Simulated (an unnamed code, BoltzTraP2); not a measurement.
# Strain and the band edges of NaCuBr2 (invented, CuAu-ordered zincblende type)

Aim: how do the band edges of NaCuBr2 (invented, CuAu-ordered zincblende type) move and split under small strains? The cell was relaxed beforehand at this level; its volume lies 2.3 % under that of the starting entry.

Program: the unnamed code. Level of theory: DFT PBE, scalar-relativistic, plane waves, PAW. Results are calculated unless marked as measured.

### 1. Starting point

It takes space group P-4m2 (No. 115, tetragonal). Conventional cell: a = 4.297 Å, b = 4.297 Å, c = 6.278 Å, α = 90.00°, β = 90.00°, γ = 90.00°. Nearest to Na lie 4 Br at 2.83 Å. Nearest to Cu lie 4 Br at 2.51 Å. Nearest to Br lie 2 Cu at 2.51 Å and 2 Na at 2.83 Å. Farther neighbours and most contacts between anions are not listed.

### 2. Tight relaxation

The runs that follow take small differences, which need a base closer to rest than an ordinary relaxation gives.

input.yaml

```yaml
crystal:
  lattice:
    - [4.2966421169, 0.0, 0.0]
    - [0.0, 4.2966421169, 0.0]
    - [0.0, 0.0, 6.2775006138]
  atoms:
    - { symbol: Na, position: [0.0, 0.0, 0.0] }
    - { symbol: Cu, position: [0.5, 0.5, 0.5] }
    - { symbol: Br, position: [0.0, 0.5, 0.2944234962] }
    - { symbol: Br, position: [0.5, 0.0, 0.7055765038] }
kpoints:
  mp_grid: { grid: [6, 6, 6] }
hamiltonian:
  xc: pbe
scf:
  occupations: { method: fixed }
output:
  forces: true
  stress: true
  eigenvalues: true
relax:
  adjacent_minimum: "off"
  f_tol: 0.001
  max_steps: 60
  cell: { stress_tol: 0.01 }
```

The run is started by

```bash
$ dft run input.yaml --threads 2 --pin off --max-ram 5120MiB --backend cpu --events-out ev --progress --plain --runs-dir out
```

Numbers of over 12 decimals in the logs are rounded to 6 here.

What it wrote:

```text
Engine: dft, aarch64-unknown-linux-gnu
Pseudopotentials: kind: paw
Pseudopotential: Na, paw, valence charge 9, recommended cutoff 420 eV (normal), Na.paw
Pseudopotential: Cu, paw, valence charge 19, recommended cutoff 420 eV (normal), Cu.paw
Pseudopotential: Br, paw, valence charge 7, recommended cutoff 420 eV (normal), Br.paw
Functional definition: PBE
  parameter kappa = 0.804
[...]
F+E_penalty+E_count = -13681.39979258 eV   max|allowed force component| = 3.423e-4 eV/Å   (the final SCF, on the basis selected at the relaxed cell)
  cell:  # Å, volume = 115.8740 Å³
    - [4.296548, 0.0, 0]
    - [0.0, 4.296548, 0.0]
    - [0, 0.0, 6.276918]
  atoms:
    - { symbol: Na, position: [0, 0.0, 0.0] }
    - { symbol: Cu, position: [0.5, 0.5, 0.500000] }
    - { symbol: Br, position: [0, 0.5, 0.294346] }
    - { symbol: Br, position: [0.5, 0.0, 0.705654] }
[key lines of the parts left out:]
SCF converged after 7 iterations
Free energy (F): -13681.399793 eV
Fermi energy:    3.563983 eV
P = ⅓ Tr σ = -0.0007 GPa (-0.007 kbar)
```

Elapsed: 17 s, on 2 threads of Arm Neoverse V2, shared host; peak memory 0.41 GiB; 34 s of CPU time.

Little changed from the start: no atom moved by 0.005 Å and no cell edge by 0.1 %.

This step gave:

```yaml
free_energy: -13681.3998 eV
pressure: -7.13e-4 GPa
energy_per_atom: -3420.3499 eV
volume_per_atom: 28.97 Å³
vbm_k: 0, 0, 0
cbm_k: 0, 0, 0
gap_on_the_ground_state_mesh: 1.272 eV
direct_gap_on_the_ground_state_mesh: 1.272 eV
```

### 3. Effective masses

Central differences along 13 directions give the curvature at each extremum. Two step lengths are used, which the caption names.

input.yaml

```yaml
crystal:
  lattice:
    - [4.2965483285, 0.0, 0.0]
    - [0.0, 4.2965483285, 0.0]
    - [0.0, 0.0, 6.2769176104]
  atoms:
    - { symbol: Na, position: [0.0, 0.0, 0.0] }
    - { symbol: Cu, position: [0.5, 0.5, 0.5] }
    - { symbol: Br, position: [0.0, 0.5, 0.2943461233] }
    - { symbol: Br, position: [0.5, 0.0, 0.7056538767] }
kpoints:
  mp_grid: { grid: [6, 6, 6] }
hamiltonian:
  xc: pbe
scf:
  occupations: { method: gaussian, width: 0.01 }
  n_extra_bands: 10
output:
  eigenvalues: true
  eigenstates:
    kpoints:
      - [0.0, 0.0, 0.0]
      - [0.005470535, 0.0, 0.0]
      - [0.0, 0.005470535, 0.0]
      - [0.0, 0.0, 0.00799202]
      - [0.003868253, 0.003868253, 0.0]
      - [0.003868253, -0.003868253, 0.0]
      - [0.003868253, 0.0, 0.005651211]
      - [0.003868253, 0.0, -0.005651211]
      [... 151 more points cut here ...]
checkpoint:
  read: start.run
  write: ck
  compress: false
  write_wavefunctions: false
  write_every: 100000
```

What it wrote:

```text
Warning: checkpoint.read: basis.xc_grid differs: saved 2, current 1 (points along each axis for each point of the dense box; where the key is left out runs that use forces, runs that use the stress, dielectric runs by a finite field, finite-displacement phonons, runs of phonons.displacement_patterns under a GGA or a meta-GGA, phonons by method: dfpt, dielectric runs by the response, runs on support functions, runs on [...]
[...]
--- Band table (eV; the first three rows and the last of 40) ---
  k-point 0: bands = [... 17 lower, 2.7716, 3.5617, 3.5640, 3.5640, 4.8360, 7.1053, 8.2970, 10.7346, ... 6 higher]
  k-point 1: bands = [... 17 lower, 2.7686, 3.4835, 3.5571, 3.5571, 5.1449, 7.1610, 8.3430, 10.4968, ... 6 higher]
  k-point 2: bands = [... 17 lower, 2.7625, 3.3890, 3.5434, 3.5434, 5.8199, 7.1618, 8.5204, 9.7701, ... 6 higher]
  k-point 39: bands = [... 17 lower, 2.6735, 2.6780, 2.9637, 3.0779, 8.5568, 8.5568, 8.9614, 9.9462, ... 6 higher]
[key lines of the parts left out:]
SCF converged after 3 iterations
Free energy (F): -13681.399963 eV
Fermi energy:    4.200040 eV
```

The job ended after 26 s (2 threads; peak memory 0.52 GiB).

This step gave:

```yaml
free_energy: -13681.4000 eV
energy_per_atom: -3420.3500 eV
gap: 1.272 eV
least_direct_gap_at_the_extrema: 1.272 eV
```

Principal masses from central differences at 0.008 and 0.03 1/Å; none where several bands meet, where no mass tensor could be fitted or where the gap at the point is too small for a parabola. Band extrema:

```tsv
band	point	k1	k2	k3	valleys in the zone	degeneracy	E - E_VBM (eV)	direct gap there (eV)	m1 (m_e)	m2 (m_e)	m3 (m_e)	DOS mass of one valley (m_e)	conductivity mass (m_e)	non-parabolicity (1/eV)
conduction	Γ	0	0	0	1	1	1.272	1.272	0.286	0.286	0.306	0.293	0.293	-
valence	Γ	0	0	0	1	2	0	1.272	-	-	-	-	-	-
valence	R	0	-0.5	-0.5	2	1	-0.1045	2.848	-	-	-	-	-	-
```

The refined gap is 1.272 eV, within a few meV of the value on the ground-state mesh.

### 4. Strained cell: uniform, +0.5 %

Uniform scaling of the cell gives the volume potentials and the stiffness against it.

The cell differs from the one that the last finished run ended in (a 4.297 → 4.318 Å, b 4.297 → 4.318 Å, c 6.277 → 6.308 Å).

input.yaml

```yaml
crystal:
  lattice:
    - [4.3180310702, 0.0, 0.0]
    - [0.0, 4.3180310702, 0.0]
    - [0.0, 0.0, 6.3083021984]
  atoms:
    - { symbol: Na, position: [0.0, 0.0, 0.0] }
    - { symbol: Cu, position: [0.5, 0.5, 0.5] }
    - { symbol: Br, position: [0.0, 0.5, 0.2943461233] }
    - { symbol: Br, position: [0.5, 0.0, 0.7056538767] }
kpoints:
  mp_grid: { grid: [6, 6, 4] }
hamiltonian:
  xc: pbe
scf:
  occupations: { method: gaussian, width: 0.01 }
  n_extra_bands: 8
output:
  forces: true
  stress: true
  eigenvalues: true
  eigenstates: { kpoints: [[0.0, 0.0, 0.0], [0.0, 0.0, 0.0]] }
  write_potential: true
  volumetric_format: npy
relax:
  adjacent_minimum: "off"
  f_tol: 0.002
  max_steps: 30
```

What it wrote:

```text
[...]
k-point 29: bands = [... 17 lower, 2.5753, 2.5783, 2.8652, 2.9706, 8.4280, 8.4280, 8.7825, 9.7923, ... 4 higher]
--- Relaxed structure (3 steps of the walk, 3 accepted, 0 SCFs on fresh bases) ---
  F+E_penalty+E_count = -13681.39785648 eV   max|allowed force component| = 1.947e-6 eV/Å
  atoms:
    - { symbol: Na, position: [0, 0.0, 0.0] }
    - { symbol: Cu, position: [0.5, 0.5, 0.5] }
    - { symbol: Br, position: [0, 0.5, 0.295134] }
    - { symbol: Br, position: [0.5, 0.0, 0.704866] }
[key lines of the parts left out:]
SCF converged after 5 iterations
Free energy (F): -13681.397856 eV
Fermi energy:    4.065244 eV
P = ⅓ Tr σ = -0.3490 GPa (-3.490 kbar)
```

It took 13 s on 2 threads; peak memory 0.4 GiB.

No atom moved by 0.005 Å in the relaxation.

From the run's Fermi level; bands 1 to 21 are filled. Levels at the listed points:

```tsv
k1	k2	k3	band 19 (eV)	band 20 (eV)	band 21 (eV)	band 22 (eV)	band 23 (eV)	band 24 (eV)
0	0	0	-0.6244	-0.6234	-0.6234	0.6234	2.929	4.073
0	0	0	-0.6244	-0.6234	-0.6234	0.6234	2.929	4.073
```

The pressure is -0.35 GPa.

### 5. Strained cell: uniform, -0.5 %

The same strain reversed: the difference of the two runs gives the linear term.

The cell differs from the one that the last finished run ended in (a 4.318 → 4.275 Å, b 4.318 → 4.275 Å, c 6.308 → 6.246 Å).

input.yaml: that of step 4 with these lines changed.

```diff
@@ -2,5 +2,5 @@
   lattice:
-    - [4.3180310702, 0.0, 0.0]
-    - [0.0, 4.3180310702, 0.0]
-    - [0.0, 0.0, 6.3083021984]
+    - [4.2750655869, 0.0, 0.0]
+    - [0.0, 4.2750655869, 0.0]
+    - [0.0, 0.0, 6.2455330223]
   atoms:
```

What it wrote:

```text
[...]
Crystal: 4 atoms, lattice volume = 114.145 Å³
Basis set: ecut = 420 eV, 2237 PW (Γ), exchange–correlation on 60×60×90 points (8 copies of the dense FFT grid, shifted against one another)
Bands: 29, of which v1, the nominal top of the filled ones, is band 21 counted from 1 (20 counted from 0)
Symmetry: 8 space group operations
[...]
k-point 29: bands = [... 17 lower, 2.7735, 2.7797, 3.0639, 3.1873, 8.6872, 8.6872, 9.1426, 10.1028, ... 4 higher]
--- Relaxed structure (3 steps of the walk, 3 accepted, 0 SCFs on fresh bases) ---
  F+E_penalty+E_count = -13681.39779425 eV   max|allowed force component| = 6.387e-7 eV/Å
  atoms:
    - { symbol: Na, position: [0, 0.0, 0.0] }
    - { symbol: Cu, position: [0.5, 0.5, 0.5] }
    - { symbol: Br, position: [0, 0.5, 0.293535] }
    - { symbol: Br, position: [0.5, 0.0, 0.706465] }
[key lines of the parts left out:]
SCF converged after 5 iterations
Free energy (F): -13681.397794 eV
Fermi energy:    4.337560 eV
P = ⅓ Tr σ = 0.3742 GPa (3.742 kbar)
```

Wall time 13 s (2 threads); peak memory 0.39 GiB; 25 s of CPU time.

Step by step:

```tsv
step	energy less that of the first step (eV)	largest force component (eV/Å)
1	0.0000	0.0249
2	-0.0001	0.0043
3	-0.0001	0.0000
```

The run keeps the 8 symmetry operations that it works with, so distortions that break them were not tested.

The relaxed structure:

```
Na Cu Br
1.0
     4.27507    0.00000    0.00000
     0.00000    4.27507    0.00000
     0.00000    0.00000    6.24553
Na Cu Br
1 1 2
Direct
  0.00000 0.00000 0.00000
  0.50000 0.50000 0.50000
  0.00000 0.50000 0.29354
  0.50000 0.00000 0.70646
```

From the run's Fermi level; bands 1 to 21 are filled. Levels at the listed points:

```tsv
k1	k2	k3	band 19 (eV)	band 20 (eV)	band 21 (eV)	band 22 (eV)	band 23 (eV)	band 24 (eV)
0	0	0	-0.6528	-0.6489	-0.6489	0.6488	2.881	4.12
0	0	0	-0.6528	-0.6489	-0.6489	0.6488	2.881	4.12
```

The pressure is 0.37 GPa.

From the first step to the last the energy fell by 0.000 eV, and the largest move was 0.005 Å (Br3 and 1 other atom alike).

### 6. Strained cell: along x, +0.5 %

A stretch along x gives the potentials and stresses for that axis.

The cell differs from the one that the last finished run ended in (a 4.275 → 4.318 Å, b 4.275 → 4.297 Å, c 6.246 → 6.277 Å).

input.yaml: that of step 5 with these lines changed.

```diff
@@ -2,5 +2,5 @@
   lattice:
-    - [4.2750655869, 0.0, 0.0]
-    - [0.0, 4.2750655869, 0.0]
-    - [0.0, 0.0, 6.2455330223]
+    - [4.3180310702, 0.0, 0.0]
+    - [0.0, 4.2965483285, 0.0]
+    - [0.0, 0.0, 6.2769176104]
   atoms:
```

What it wrote:

```text
[...]
Crystal: 4 atoms, lattice volume = 116.453 Å³
Basis set: ecut = 420 eV, 2253 PW (Γ), exchange–correlation on 60×60×90 points (8 copies of the dense FFT grid, shifted against one another)
Bands: 29, of which v1, the nominal top of the filled ones, is band 21 counted from 1 (20 counted from 0)
Symmetry: 4 space group operations
[...]
k-point 47: bands = [... 17 lower, 2.6403, 2.6421, 2.9305, 3.0409, 8.5150, 8.5213, 8.9055, 9.8981, ... 4 higher]
--- Relaxed structure (4 steps of the walk, 4 accepted, 0 SCFs on fresh bases) ---
  F+E_penalty+E_count = -13681.39943178 eV   max|allowed force component| = 1.835e-4 eV/Å
  atoms:
    - { symbol: Na, position: [0, 0, -0.000445552] }
    - { symbol: Cu, position: [0.5, 0.500000, 0.499530] }
    - { symbol: Br, position: [0, 0.500000, 0.295115] }
    - { symbol: Br, position: [0.5, 0, 0.705801] }
[key lines of the parts left out:]
SCF converged after 5 iterations
Free energy (F): -13681.399432 eV
Fermi energy:    4.154532 eV
P = ⅓ Tr σ = -0.1182 GPa (-1.182 kbar)
```

Elapsed: 26 s, on 2 threads; peak memory 0.43 GiB; 52 s of CPU time.

No atom moved by 0.005 Å in the relaxation.

From the run's Fermi level; bands 1 to 21 are filled. Levels at the listed points:

```tsv
k1	k2	k3	band 19 (eV)	band 20 (eV)	band 21 (eV)	band 22 (eV)	band 23 (eV)	band 24 (eV)
0	0	0	-0.6381	-0.6342	-0.631	0.631	2.911	4.08
0	0	0	-0.6381	-0.6342	-0.631	0.631	2.911	4.08
```

### 7. Strained cell: along x, -0.5 %

The same strain reversed: the difference of the two runs gives the linear term.

The cell differs from the one that the last finished run ended in (a 4.318 → 4.275 Å).

input.yaml: that of step 6 with these lines changed.

```diff
@@ -2,3 +2,3 @@
   lattice:
-    - [4.3180310702, 0.0, 0.0]
+    - [4.2750655869, 0.0, 0.0]
     - [0.0, 4.2965483285, 0.0]
```

What it wrote:

```text
[...]
Crystal: 4 atoms, lattice volume = 115.295 Å³
Basis set: ecut = 420 eV, 2237 PW (Γ), exchange–correlation on 60×60×90 points (8 copies of the dense FFT grid, shifted against one another)
Bands: 29, of which v1, the nominal top of the filled ones, is band 21 counted from 1 (20 counted from 0)
Symmetry: 4 space group operations
[...]
k-point 47: bands = [... 17 lower, 2.7119, 2.7146, 2.9974, 3.1153, 8.5918, 8.5976, 9.0156, 9.9954, ... 4 higher]
--- Relaxed structure (4 steps of the walk, 4 accepted, 0 SCFs on fresh bases) ---
  F+E_penalty+E_count = -13681.39942816 eV   max|allowed force component| = 1.234e-4 eV/Å
  atoms:
    - { symbol: Na, position: [0, 0, 0.000452484] }
    - { symbol: Cu, position: [0.500000, 0.5, 0.500507] }
    - { symbol: Br, position: [0, 0.5, 0.293523] }
    - { symbol: Br, position: [0.500000, 0, 0.705517] }
[key lines of the parts left out:]
SCF converged after 6 iterations
Free energy (F): -13681.399428 eV
Fermi energy:    4.249029 eV
P = ⅓ Tr σ = 0.1191 GPa (1.191 kbar)
```

The job ended after 26 s (2 threads; peak memory 0.43 GiB).

The steps of the relaxation:

```tsv
step	energy less that of the first step (eV)	largest force component (eV/Å)
1	0.0000	0.0208
2	-0.0001	0.0084
3	-0.0001	0.0053
4	-0.0001	0.0001
```

The run keeps the 4 symmetry operations that it works with, so distortions that break them were not tested.

The relaxed structure:

```cif
data_structure
_symmetry_space_group_name_H-M 'P 1'
_symmetry_Int_Tables_number 1
_cell_length_a 4.2751
_cell_length_b 4.2965
_cell_length_c 6.2769
_cell_angle_alpha 90.000
_cell_angle_beta 90.000
_cell_angle_gamma 90.000
_cell_volume 115.29
loop_
_atom_site_label
_atom_site_type_symbol
_atom_site_fract_x
_atom_site_fract_y
_atom_site_fract_z
_atom_site_occupancy
Na1 Na 0.00000 0.00000 0.00045 1
Cu2 Cu 0.50000 0.50000 0.50051 1
Br3 Br 0.00000 0.50000 0.29352 1
Br4 Br 0.50000 0.00000 0.70552 1
```

From the run's Fermi level; bands 1 to 21 are filled. Levels at the listed points:

```tsv
k1	k2	k3	band 19 (eV)	band 20 (eV)	band 21 (eV)	band 22 (eV)	band 23 (eV)	band 24 (eV)
0	0	0	-0.6461	-0.6441	-0.6372	0.6372	2.895	4.112
0	0	0	-0.6461	-0.6441	-0.6372	0.6372	2.895	4.112
```

First to last step the energy falls by 0.000 eV; the largest move, 0.005 Å, is that of Br3.

(Part 1 of 2 ends here.)

[Launcher and loader lines and one remark on files are left out of these logs.]

[Logs are printed without paths, hosts, clocks, repeated set-up lines and the standing remarks that a program may print on its own settings, such as how far it seeks lower states.]

[Hosts, paths, dates, database ids (printed as entryN), source tags and the programs' standing remarks are cut or masked in the printed files.]
